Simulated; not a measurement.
Entries from a set of simulations; values are calculated unless marked as measured.

```
Sc3ZnC antiperovskite: lattice stability ahead of a resistivity run
1.0
     4.40689    0.00000    0.00000
     0.00000    4.40689    0.00000
     0.00000    0.00000    4.40689
Zn Sc C
1 3 1
Direct
  0.00000 0.00000 0.00000
  0.50000 0.50000 0.00000
  0.50000 0.00000 0.50000
  0.00000 0.50000 0.50000
  0.50000 0.50000 0.50000
# method: DFT LDA, scalar-relativistic, plane waves, PAW
# program: unnamed code
# settings of one run: cutoff 420 eV, 6×6×6 k-mesh, Methfessel-Paxton occupations, smearing width 0.2 eV, 2×2×2 q-mesh
# cost: 5 runs, 3.1 min in all on 4 threads of Arm Neoverse V1, shared host (the runs of this entry)
# notes: The structure was built from a prototype and need not be the compound’s stable phase. The program’s warnings: vibrations at or below zero. The structure is a hand-built model. The structure was built by hand as an ordered model, and its stability against other phases was not tested.
# phonon run of the rows without a label of their own: LDA, q 2×2×2, k 6×6×6
# softest mode on the q mesh: -92.8 cm⁻¹ at q = (0.5, 0.5, 0.5)
# highest frequency, solved or plainly interpolated: 539 cm⁻¹
```

[Logs are printed without paths, hosts, clocks, repeated set-up lines and the standing remarks that a program may print on its own settings, such as how far it seeks lower states.]

[Hosts, paths, dates, database ids (printed as entryN), source tags and the programs' standing remarks are cut or masked in the printed files.]
